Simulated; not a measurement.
# Quasiparticle gap of GaN (honeycomb bilayer), part 2 of 2

Wanted: the fundamental gap of GaN (honeycomb bilayer) with a many-body correction, and what it costs.

PBE, then G0W0 on it, plane waves, PAW. Known limits of the many-body steps: not at the basis limit; coarse mesh for a sheet; no spin-orbit coupling.

So far. Step 2 (Bands along the symmetry lines): The gap is indirect, with the least direct gap 0.25 eV higher. Step 3 (One-shot GW): The gap on the mesh goes from 1.69 eV to 3.24 eV, a correction of +1.56 eV. Between the two edge states, bare exchange in place of the xc potential would open the gap by 7.84 eV, and correlation takes back 6.29 eV.

## (3) One-shot GW (continued)

Level of this step: G0W0 on PBE, plane waves, PAW; PAW set soft_1.

Limits: finite bands, cutoff and mesh; coarse mesh for a sheet; no spin-orbit coupling. v1 is the top filled band, c1 the lowest empty one. The levels before and after the correction (eV, zero at the valence-band top of each column):

```
           conduction bottom  valence top
Kohn-Sham               1.69         0.00
     G0W0               3.24         0.00
```

```
                        level  occupation  energy (eV)
Kohn-Sham             Γ v2-v1           2       -0.245
Kohn-Sham                Γ c1           0        1.686
Kohn-Sham                Γ c2           0        3.067
Kohn-Sham  (0.333 0.333 0) v2           2       -0.627
Kohn-Sham  (0.333 0.333 0) v1           2        0.000
Kohn-Sham  (0.333 0.333 0) c1           0        4.343
Kohn-Sham  (0.333 0.333 0) c2           0        5.338
     G0W0             Γ v2-v1           2       -0.258
     G0W0                Γ c1           0        3.242
     G0W0                Γ c2           0        4.843
     G0W0  (0.333 0.333 0) v2           2       -0.624
     G0W0  (0.333 0.333 0) v1           2        0.000
     G0W0  (0.333 0.333 0) c1           0        5.720
     G0W0  (0.333 0.333 0) c2           0        6.805
```

The parts of the quasiparticle energy at the two band edges (eV; QP = start + Σx + Σc − Vxc):

```
 run               edge  start      Σx     Σc     Vxc     Z     QP
G0W0        valence top  -5.18  -21.11   3.31  -17.10  0.73  -5.88
G0W0  conduction bottom  -3.49   -9.97  -2.98  -13.80  0.79  -2.64
```

## (4) What spin-orbit coupling does to the gap

Spin-orbit coupling can split or shift the edges; a non-collinear run measures by how much.

This step: DFT, PBE with spin-orbit coupling, plane waves, PAW; PAW set soft_1.

The input, input.yaml:

```yaml
crystal:
  lattice:
    - [3.2113904918, 0.0, 0.0]
    - [-1.6056952459, 2.7811457474, 0.0]
    - [0.0, 0.0, 29.4]
  atoms:
    - { symbol: Ga, position: [0.3333333333, 0.6666666667, 0.4485857969] }
    - { symbol: "N", position: [0.6666666667, 0.3333333333, 0.4473506236] }
    - { symbol: Ga, position: [0.0, 0.0, 0.5521986251] }
    - { symbol: "N", position: [0.3333333333, 0.6666666667, 0.5526493764] }
  periodic: [true, true, false]
kpoints:
  mp_grid: { grid: [9, 9, 1] }
  band_path:
    path: [[0.0, 0.0, 0.0], [0.5, 0.0, 0.0], [0.3333333333, 0.3333333333, 0.0]]
    npoints: 1
hamiltonian:
  xc: pbe
  pseudopotentials: { kind: paw_fr, paw: { folder: soft_1 } }
scf:
  occupations: { method: fixed }
  n_extra_bands: 10
magnetization:
  noncollinear: true
  spin_orbit: true
output:
  eigenvalues: true
  write_density: true
  write_potential: true
  elf: true
  volumetric_format: npy
```

Run with:

```sh
dft run input.yaml --threads 4 --pin off --max-ram 17510MiB --backend cpu --events-out ev --progress --plain --runs-dir out
```

Numbers of over 12 decimals in the logs are rounded to 6 here.

What it wrote:

```text
[...]
non-collinear run that drives no moment, with spin-orbit: no starting moment large enough to seed its density (crystal.atoms[].spin), no starting occupations that ask for one, no magnetisation constraint and no magnetic field, so the semilocal B_xc is pinned to zero
Crystal: 4 atoms, lattice volume = 262.582 Å³
Basis set: ecut = 420 eV, 5223 PW (Γ)
Bands: 46, of which v1, the nominal top of the filled ones, is band 36 counted from 1 (35 counted from 0)
Symmetry: 6 space group operations + 6 with time reversal
[...]
k-points: 12 of 81 (time reversal used)
Projection manifold: j_resolved (fully-relativistic pseudo-atomic orbitals)
[...]
SCF iter   1: F=—  HF=-8339.759616 eV  |F-HF|=—  |Δ(HF+E_count)|=         —  Δρ=7.52e-2  dr2=1.86e1  dr2_m=0.00e0 (ungated)  ethr=3.10e-3  |M|=0.00e0 ∫|m|=0.00e0 μB  |m|>n=0.0e0 m-floor=0.0e0 τ_xc=0.0e0  β_m=0.30  ⟨swp⟩=6.4  Hψ=2751  notcnv=0  defer=68
[...]
spin=Noncollinear: Resta preconditioning applied to the charge; magnetization (m_x, m_y, m_z) channels mix plain (no charge-response kernel on spin).
SCF iter   2: F=—  HF=-8334.913550 eV  |F-HF|=—  |Δ(HF+E_count)|=    4.85e0  Δρ=2.42e-2  dr2=1.54e0  dr2_m=0.00e0 (ungated)  ethr=3.10e-3  |M|=0.00e0 ∫|m|=0.00e0 μB  |m|>n=0.0e0 m-floor=0.0e0 τ_xc=0.0e0  β_m=0.35  ⟨swp⟩=3.9  Hψ=1367  notcnv=0  defer=72
[...]
SCF iter  10: F=-8334.612308 eV  HF=-8334.612308 eV  |F-HF|=3.24e-8  |Δ(HF+E_count)|=   3.49e-7  Δρ=3.42e-6  dr2=2.81e-8  dr2_m=0.00e0 (ungated)  ethr=2.78e-10  |M|=0.00e0 ∫|m|=0.00e0 μB  |m|>n=0.0e0 m-floor=0.0e0 τ_xc=0.0e0  ⟨swp⟩=29.2  Hψ=4235  notcnv=0
SCF 1 converged in 10 iterations: F = -8334.612308 eV  dr2 = 2.81e-8
[...]
SCF converged after 10 iterations
Magnetization: |M| = 0.0000 μB,  M = (+0.0000, +0.0000, +0.0000) μB
Absolute magnetization: 0.0000 μB (∫|m|)
  site 0: m = (+0.0000, +0.0000, +0.0000) μB, |m| = 0.0000 μB  (R = 0.76 Å)
  site 1: m = (+0.0000, +0.0000, +0.0000) μB, |m| = 0.0000 μB  (R = 0.76 Å)
  site 2: m = (+0.0000, +0.0000, +0.0000) μB, |m| = 0.0000 μB  (R = 0.76 Å)
  site 3: m = (+0.0000, +0.0000, +0.0000) μB, |m| = 0.0000 μB  (R = 0.76 Å)
Free energy (F): -8334.612308 eV
[...]
Internal energy: -8334.612308 eV  (E = F + TS)
E sigma→0 (E₀):  -8334.612308 eV
Fermi energy:    -5.181245 eV
[...]
--- Band table (eV; the first three rows and the last of 12) ---
  k-point 0: bands = [... 32 lower, -5.4372, -5.4372, -5.4252, -5.4252, -3.4970, -3.4970, -2.1162 (-2.1162°), -2.1162 (-2.1162°), ... 6 higher]
  k-point 1: bands = [... 32 lower, -6.2104, -6.2101, -5.6741, -5.6739, -2.7203, -2.7201, -1.5090 (-1.5090°), -1.5082 (-1.5082°), ... 6 higher]
  k-point 2: bands = [... 32 lower, -6.3046, -6.3031, -6.2358, -6.2353, -1.6454, -1.6439, -0.7331 (-0.7331°), -0.7311 (-0.7312°), ... 6 higher]
  k-point 11: bands = [... 32 lower, -5.8144, -5.8077, -5.1879, -5.1812, -0.8409, -0.8395, 0.1534, 0.1546, ... 6 higher]
  ° read free of the cell's end (the report's vacuum.weakly_bound_levels)
```

Run time: 32 s. Hardware: 4 threads of Arm Neoverse N1, shared host; peak memory 1.3 GiB.

Numbers from this step:

```
gap                             : 1.684 eV
valence top at                  : K
conduction bottom at            : Γ
least direct gap                : 1.928 eV
cell height                     : 29.4 Å
thickness between outer atoms   : 3.096 Å
ionisation potential (top face) : 4.875 eV
electron affinity (top face)    : 3.190 eV
```

The gap is that of PBE.

With spin-orbit coupling the PBE gap goes from 1.687 eV to 1.684 eV, a change of −0.003 eV, read at the same corners and edge points and on the mesh. Added to the G0W0 gap, 3.242 eV, it gives 3.238 eV.

## (5) Outcome

| Property | Result |
| --- | --- |
| PBE gap | 1.69 eV, indirect |
| G0W0 gap on the mesh | 3.24 eV, from k = (0.333, 0.333, 0.000) to k = Γ |
| with the spin-orbit change | 3.24 eV |
| GW settings | 6×6×1 mesh, 387 empty bands, screening to 75 eV, PAW set soft_1 files |
| known limits | not at the basis limit; coarse mesh for a sheet |

G0W0 changes the gap by +1.56 eV, from 1.69 eV to 3.24 eV on the mesh: the valence edge shifts by −0.70 eV and the conduction edge by +0.85 eV on the run's own scale; in a sheet such absolute shifts are far from their band limit. Z is 0.73 and 0.79 at the edges, as usual for well-defined quasiparticles. The GW step took 4.4 min, about 33 times the 8.1 s of the PBE step. The run is at finite bands, cutoff and mesh; with a second rung (174 bands and 41 eV gave 3.11 eV, 405 bands and 75 eV 3.24 eV), a line in one over the bands estimates the limit at 3.34 eV on this mesh. The mesh in the plane is coarse for a sheet; gap and any exciton binding can still move on denser ones.

[Paths, hosts, dates, memory and timing lines, banners, echoed tables and standing remarks are left out of the program output.]

[Logs are printed without paths, hosts, clocks, repeated set-up lines and the standing remarks that a program may print on its own settings, such as how far it seeks lower states.]

[Runs of the session that timed out or met a known fault of the program may be left out.]

[Cells called generated may have been cut or substituted from an entry of the Crystallography Open Database or the Materials Project.]

[Hosts, paths, dates, database ids (printed as entryN), source tags and the programs' standing remarks are cut or masked in the printed files.]
